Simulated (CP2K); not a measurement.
**Inner-shell spectrum of trifluorotoluene**

Wanted: line positions and strengths at the C K edge of trifluorotoluene.

Calculated with CP2K 2026.2; linear-response TDDFT with core-valence separation, all-electron GAPW.

## 1. The structure

Bond lengths: F1–C2 1.362 Å, C2–F3 1.363 Å, C2–F4 1.363 Å, C2–C5 1.508 Å, C5–C6 1.404 Å, C6–C7 1.396 Å, C7–C8 1.394 Å, C8–C9 1.394 Å, C5–C10 1.404 Å, C9–C10 1.396 Å, C6–H11 1.089 Å, C7–H12 1.087 Å, C8–H13 1.087 Å, C9–H14 1.087 Å. Angles: F1–C2–F3 105.9°, F1–C2–F4 105.9°, F1–C2–C5 112.4°, F3–C2–F4 105.7°, F3–C2–C5 113.2°, F4–C2–C5 113.2°, C2–C5–C6 120.6°, C2–C5–C10 120.6°, C6–C5–C10 118.9°, C5–C6–C7 120.5°, C5–C6–H11 120.2°, C7–C6–H11 119.3°, C6–C7–C8 120.0°, C6–C7–H12 120.0°.

## 2. Relaxing the start structure

The start structure is a rough guess, built from the bonding pattern.

File run.inp:

```
&GLOBAL
  PROJECT mol
  RUN_TYPE GEO_OPT
  PRINT_LEVEL LOW
  PREFERRED_DIAG_LIBRARY SCALAPACK
&END GLOBAL
&MOTION
  &GEO_OPT
    OPTIMIZER BFGS
    MAX_ITER 60
    MAX_FORCE 6.0E-4
    MAX_DR 6.0E-3
    RMS_DR 3.0E-3
  &END GEO_OPT
&END MOTION
&FORCE_EVAL
  &DFT
    BASIS_SET_FILE_NAME BASIS_MOLOPT_UZH
    POTENTIAL_FILE_NAME POTENTIAL_UZH
    CHARGE 0
    &MGRID
      CUTOFF 320
      REL_CUTOFF 40
    &END MGRID
    &SCF
      EPS_SCF 1.0E-6
      MAX_SCF 60
    &END SCF
    &XC
      &XC_FUNCTIONAL PBE
      &END XC_FUNCTIONAL
    &END XC
  &END DFT
  &SUBSYS
    &CELL
      ABC 13 13 13
      PERIODIC XYZ
    &END CELL
    &TOPOLOGY
      &CENTER_COORDINATES
      &END CENTER_COORDINATES
    &END TOPOLOGY
    &COORD
      F     2.719300    0.361300   -1.181000
      C     2.200700    0.036900    0.035700
      F     2.714600    0.943300    0.914200
      F     2.758600   -1.160300    0.372000
      C     0.692700    0.007300    0.027900
      C     0.003600   -1.172200   -0.295600
      C    -1.391800   -1.192900   -0.323100
      C    -2.112300   -0.035300   -0.034600
      C    -1.440700    1.144900    0.279400
      C    -0.045300    1.168300    0.307600
      H     0.554600   -2.082900   -0.526500
      H    -1.917400   -2.111900   -0.571200
      H    -3.199200   -0.052300   -0.056800
      H    -2.004500    2.047900    0.500900
      H     0.467100    2.097900    0.551100
    &END COORD
    &KIND F
      BASIS_SET TZV2P-MOLOPT-PBE-GTH-q7
      POTENTIAL GTH-PBE-q7
    &END KIND
    &KIND C
      BASIS_SET TZV2P-MOLOPT-PBE-GTH-q4
      POTENTIAL GTH-PBE-q4
    &END KIND
    &KIND H
      BASIS_SET TZV2P-MOLOPT-PBE-GTH-q1
      POTENTIAL GTH-PBE-q1
    &END KIND
  &END SUBSYS
&END FORCE_EVAL
```

Started as:

```sh
OMP_NUM_THREADS=2 cp2k.psmp -i run.inp -o run.out
```

Numbers of over 12 decimals in the logs are rounded to 6 here.

The log of the run:

```text
 [... set-up and first SCF ...]
    15 DIIS/Diag.  0.11E-05    1.5     0.00000037      -115.5250354152 -1.11E-11
  *** SCF run converged in    15 steps ***
  Electronic density on regular grids:        -54.0000023682       -0.0000023682
  Core density on regular grids:               53.9999999971       -0.0000000029
  Total charge density on r-space grids:       -0.0000023711
  Total charge density g-space grids:          -0.0000023711
  Overlap energy of the core charge distribution:               2.97413e-06
[...]
Total charge density on r-space grids:        0.0000064432
  Total charge density g-space grids:           0.0000064432
  Overlap energy of the core charge distribution:               2.90182e-06
  Self energy of the core charge distribution:               -293.413371
  Core Hamiltonian energy:                                     85.879237
  Hartree energy:                                             119.920469
  Exchange-correlation energy:                                -27.913398
  Total energy:                                              -115.527060
 ENERGY| Total FORCE_EVAL ( QS ) energy [hartree]           -115.527060
```

The job ended after 9.5 min (2 threads of Arm Neoverse V1, shared host; peak memory 1.2 GiB; 16 min of CPU time).

The optimisation converged. Bond lengths (Å): F1–C2 1.368, C2–F3 1.372, C2–F4 1.373, C2–C5 1.507, C5–C6 1.400, C5–C10 1.401, C6–C7 1.397, C7–C8 1.398, C8–C9 1.398, C9–C10 1.395, C–H 1.089.

## 3. C K edge, PBEh(45%), aug-cc-pVDZ

One atom of each bonding pattern is excited: C2 (bonded to C and 3 F), C5 (bonded to 3 C), C6 (bonded to 2 C and H), counted 2 times, C7 (bonded to 2 C and H), counted 2 times and C8 (bonded to 2 C and H).

File run.inp:

```
&GLOBAL
  PROJECT mol
  RUN_TYPE ENERGY
  PRINT_LEVEL LOW
  PREFERRED_DIAG_LIBRARY SCALAPACK
&END GLOBAL
&FORCE_EVAL
  &DFT
    BASIS_SET_FILE_NAME EMSL_BASIS_SETS
    POTENTIAL_FILE_NAME POTENTIAL
    AUTO_BASIS RI_XAS MEDIUM
    CHARGE 0
    &MGRID
      CUTOFF 300
      REL_CUTOFF 50
      NGRIDS 5
    &END MGRID
    &QS
      METHOD GAPW
    &END QS
    &POISSON
      PERIODIC NONE
      PSOLVER WAVELET
    &END POISSON
    &SCF
      SCF_GUESS ATOMIC
      EPS_SCF 1.0E-07
      MAX_SCF 60
    &END SCF
    &XC
      &XC_FUNCTIONAL
        &HYB_GGA_XC_PBEH
          _BETA 0.45
        &END HYB_GGA_XC_PBEH
      &END XC_FUNCTIONAL
      &HF
        FRACTION 0.45
        &MEMORY
          MAX_MEMORY 6000
        &END MEMORY
      &END HF
    &END XC
    &XAS_TDP
      &DONOR_STATES
        DEFINE_EXCITED BY_INDEX
        ATOM_LIST 2 5 6 7 8
        STATE_TYPES 1s 1s 1s 1s 1s
        N_SEARCH 10
        LOCALIZE
      &END DONOR_STATES
      TAMM_DANCOFF T
      N_EXCITED 30
      GRID C 150 200
      &KERNEL
        RI_REGION 3
        &XC_FUNCTIONAL
          &HYB_GGA_XC_PBEH
            _BETA 0.45
          &END HYB_GGA_XC_PBEH
        &END XC_FUNCTIONAL
        &EXACT_EXCHANGE
          FRACTION 0.45
        &END EXACT_EXCHANGE
      &END KERNEL
    &END XAS_TDP
    &LOCALIZE
    &END LOCALIZE
  &END DFT
  &SUBSYS
    &CELL
      ABC 14 14 14
      PERIODIC NONE
    &END CELL
    &TOPOLOGY
      &CENTER_COORDINATES
      &END CENTER_COORDINATES
    &END TOPOLOGY
    &COORD
      F     2.740054    0.355654   -1.148011
      C     2.187737    0.034580    0.061945
      F     2.650041    0.981606    0.940260
      F     2.737922   -1.176663    0.400528
      C     0.681923    0.000064    0.028400
      C     0.009766   -1.181939   -0.302800
      C    -1.386776   -1.193359   -0.342720
      C    -2.109978   -0.031057   -0.058225
      C    -1.433586    1.150222    0.260385
      C    -0.038967    1.169092    0.303864
      H     0.575156   -2.087785   -0.515958
      H    -1.910936   -2.115732   -0.591043
      H    -3.199410   -0.047561   -0.081315
      H    -1.993292    2.057927    0.483801
      H     0.490347    2.084948    0.560891
    &END COORD
    &KIND F
      BASIS_SET aug-cc-pVDZ
      POTENTIAL ALL
    &END KIND
    &KIND C
      BASIS_SET aug-cc-pVDZ
      POTENTIAL ALL
    &END KIND
    &KIND H
      BASIS_SET aug-cc-pVDZ
      POTENTIAL ALL
    &END KIND
  &END SUBSYS
&END FORCE_EVAL
```

The log of the run:

```text
[banner, memory and clock lines left out]
 [... set-up lines ...]
 [... banner ...]
 TOTAL NUMBERS AND MAXIMUM NUMBERS
  Total number of            - Atomic kinds:                                   3
                             - Atoms:                                         15
                             - Shell sets:                                   105
                             - Shells:                                       115
                             - Primitive Cartesian functions:                205
                             - Cartesian basis functions:                    295
                             - Spherical basis functions:                    275
  Maximum angular momentum of the orbital basis functions:                     2
 SCF PARAMETERS         Density guess:                                    ATOMIC
                        max_scf:                                              60
                        max_scf_history:                                       0
                        max_diis:                                              4
                        eps_scf:                                        1.00E-07
                        eps_scf_history:                                0.00E+00
                        eps_diis:                                       1.00E-01
                        eps_eigval:                                     1.00E-05
                        level_shift [a.u.]:                             0.000000
                        Mixing method:                           DIRECT_P_MIXING
                        No outer SCF
 Extrapolation method: initial_guess
 Number of electrons:                                                         74
 Number of occupied orbitals:                                                 37
 Number of molecular orbitals:                                                37
 Number of orbital functions:                                                275
 Number of independent orbital functions:                                    275
 SCF WAVEFUNCTION OPTIMIZATION
  Step     Update method      Time    Convergence         Total energy    Change
     1 P_Mix/Diag. 0.40E+00   47.4     4.88048778      -571.4904942044 -5.71E+02
     2 P_Mix/Diag. 0.40E+00    6.9     2.80089926      -570.0997005396  1.39E+00
     3 P_Mix/Diag. 0.40E+00    7.0     1.62394659      -569.4588639689  6.41E-01
     4 P_Mix/Diag. 0.40E+00    6.9     0.95192614      -569.1488014090  3.10E-01
     5 P_Mix/Diag. 0.40E+00    6.9     0.56051700      -568.9904163610  1.58E-01
     6 P_Mix/Diag. 0.40E+00    6.9     0.33170434      -568.9056487787  8.48E-02
     7 P_Mix/Diag. 0.40E+00    6.9     0.19800479      -568.8586100062  4.70E-02
     8 P_Mix/Diag. 0.40E+00    6.9     0.11824769      -568.8318166401  2.68E-02
     9 P_Mix/Diag. 0.40E+00    6.9     0.07062186      -568.8162787890  1.55E-02
    10 DIIS/Diag.  0.94E-03    6.9     0.05145232      -568.8071600570  9.12E-03
    11 DIIS/Diag.  0.20E-04    7.0     0.00028261      -568.7938005353  1.34E-02
    12 DIIS/Diag.  0.12E-04    6.9     0.00008565      -568.7938005381 -2.85E-09
    13 DIIS/Diag.  0.42E-05    6.8     0.00004914      -568.7938005390 -8.95E-10
    14 DIIS/Diag.  0.17E-05    6.8     0.00001276      -568.7938005391 -6.04E-11
    15 DIIS/Diag.  0.39E-06    6.8     0.00000291      -568.7938005391 -1.44E-11
    16 DIIS/Diag.  0.50E-06    6.8     0.00000090      -568.7938005391  2.27E-13
    17 DIIS/Diag.  0.47E-07    6.8     0.00000028      -568.7938005391 -1.14E-12
    18 DIIS/Diag.  0.47E-07    6.9     0.00000005      -568.7938005391  1.14E-13
  *** SCF run converged in    18 steps ***
  Electronic density on regular grids:        -51.7495389313       22.2504610687
  Core density on regular grids:               74.0000000000        0.0000000000
  Hard and soft densities (Lebedev):         -367.2114553044     -344.9609973611
  Total Rho_soft + Rho1_hard - Rho1_soft      -73.9999968746
  Total charge density (r-space):               0.0000031254
  Total Rho_soft + Rho0_soft (g-space):         0.0000027773
  Overlap energy of the core charge distribution:               1.15545e-05
  Self energy of the core charge distribution:               -524.531765
  Core Hamiltonian energy:                                    -63.407207
  Hartree energy:                                             145.741366
  Exchange-correlation energy:                                -14.676285
  Hartree-Fock Exchange energy:                               -30.686293
  GAPW| Exc from hard and soft atomic rho1:                   -25.263819
  GAPW| local Eh = 1 center integrals:                        -55.969809
  Total energy:                                              -568.793801
  !===========================================================================!
  !                              XAS TDP                                      !
  !    Starting TDDFPT driven X-rays absorption spectroscopy calculations     !
  !===========================================================================!
  # Create and initialize the XAS_TDP environment
 LOCALIZE| The spread relative to a set of orbitals is computed
 LOCALIZE| Orbitals to be localized: Those with index between          1 and       10
 LOCALIZE| Spread defined by the Berry phase operator
[...]
[... set-up lines ...]
  XAS_TDP| Exact Exchange Kernel: Yes
  EXACT_EXCHANGE| Scale: 0.450
  EXACT_EXCHANGE| Potential : Coulomb
  EXACT_EXCHANGE| EPS_SCREENING: 1.0E-08
  XAS_TDP| Overlap matrix occupation:  1.00
  # Localizing core orbitals for better identification
    Spread Functional     sum_in -w_i ln(|z_in|^2)    sum_in w_i(1-|z_in|^2)
                          sum_in w_i(1-|z_in|^2)/n
    Initial Spread (Berry) :                 3.5634012863        3.5052250732
                                             0.3505225073
    Localization by iterative Jacobi rotation
    Localization  for spin   1 converged in      3 iterations
    Spread Functional     sum_in -w_i ln(|z_in|^2)    sum_in w_i(1-|z_in|^2)
                          sum_in w_i(1-|z_in|^2)/n
    Total Spread (Berry) :                   0.8143623194        0.8136760147
                                             0.0813676015
  # Diagonalize localized MOs wrt the KS matrix in the subspace of each excited
    atom for better donor state identification.
  # Assign the relevant subset of the   10  lowest energy MOs to excited atoms
                    Associated    Associated        Distance to   MO spread (Ang^2)
  Spin  MO index    atom index     atom kind    MO center (Ang)   -w_i ln(|z_ij|^2)
     1         4             2             C          1.587E-04           2.751E-02
     1         5             5             C          2.761E-05           2.757E-02
     1         6             6             C          1.848E-05           2.757E-02
     1         8             8             C          1.513E-06           2.757E-02
     1         9             7             C          5.195E-06           2.757E-02
  # Integrating the xc kernel on the atomic grids ...
      Excited atom, natoms in RI_REGION:
                 2                    9
                 5                   12
                 6                   10
                 7                    9
                 8                    9
  # Computing the RI 3-center Coulomb integrals ...
  # Computing the RI 3-center Exchange integrals for batch    1(/   3) of 2 atoms of kind: C
  # Start of calculations for donor state of type 1s for atom   6 of kind C
    The following localized MO(s) have been associated with the donor state(s)
    based on the overlap with the components of a minimal STO basis:
                                             Spin   MO index     overlap(sum)
                                                1          6          0.97311
    The next best overlap for spin 1 is 0.00000 for MO with index    1
    Mulliken population analysis retricted to the associated MO(s) yields:
                                                  Spin  MO index     charge
                                                     1         6      0.971
    Calculations done:
    First singlet XAS excitation energy (eV):                281.301632
  # Start of calculations for donor state of type 1s for atom   7 of kind C
    The following localized MO(s) have been associated with the donor state(s)
    based on the overlap with the components of a minimal STO basis:
                                             Spin   MO index     overlap(sum)
                                                1          9          0.97653
    The next best overlap for spin 1 is 0.00000 for MO with index    1
    Mulliken population analysis retricted to the associated MO(s) yields:
                                                  Spin  MO index     charge
                                                     1         9      0.975
    Calculations done:
    First singlet XAS excitation energy (eV):                281.414567
  # Computing the RI 3-center Exchange integrals for batch    2(/   3) of 1 atoms of kind: C
  # Start of calculations for donor state of type 1s for atom   8 of kind C
    The following localized MO(s) have been associated with the donor state(s)
    based on the overlap with the components of a minimal STO basis:
                                             Spin   MO index     overlap(sum)
                                                1          8          0.97700
    The next best overlap for spin 1 is 0.00000 for MO with index    1
    Mulliken population analysis retricted to the associated MO(s) yields:
                                                  Spin  MO index     charge
                                                     1         8      0.975
    Calculations done:
    First singlet XAS excitation energy (eV):                281.212341
  # Computing the RI 3-center Exchange integrals for batch    3(/   3) of 2 atoms of kind: C
  # Start of calculations for donor state of type 1s for atom   2 of kind C
    The following localized MO(s) have been associated with the donor state(s)
    based on the overlap with the components of a minimal STO basis:
                                             Spin   MO index     overlap(sum)
                                                1          4          0.99130
    The next best overlap for spin 1 is 0.00000 for MO with index    1
    Mulliken population analysis retricted to the associated MO(s) yields:
                                                  Spin  MO index     charge
                                                     1         4      0.991
    Calculations done:
    First singlet XAS excitation energy (eV):                288.929888
  # Start of calculations for donor state of type 1s for atom   5 of kind C
    The following localized MO(s) have been associated with the donor state(s)
    based on the overlap with the components of a minimal STO basis:
                                             Spin   MO index     overlap(sum)
                                                1          5          0.97548
    The next best overlap for spin 1 is 0.00000 for MO with index    1
    Mulliken population analysis retricted to the associated MO(s) yields:
                                                  Spin  MO index     charge
                                                     1         5      0.974
    Calculations done:
    First singlet XAS excitation energy (eV):                281.672898
  !===========================================================================!
  !     End of TDDFPT driven X-rays absorption spectroscopy calculations      !
  !===========================================================================!
 ENERGY| Total FORCE_EVAL ( QS ) energy [hartree]           -568.793801
```

The job ended after 3.3 min (2 threads; peak memory 4.1 GiB; 6.1 min of CPU time).

[end of part 1 of 3]

[Banner, clock and machine lines of the logs are left out without a mark of their own.]

[Logs are printed without paths, hosts, clocks, repeated set-up lines and the standing remarks that a program may print on its own settings, such as how far it seeks lower states.]

[Hosts, paths, dates, database ids (printed as entryN), source tags and the programs' standing remarks are cut or masked in the printed files.]
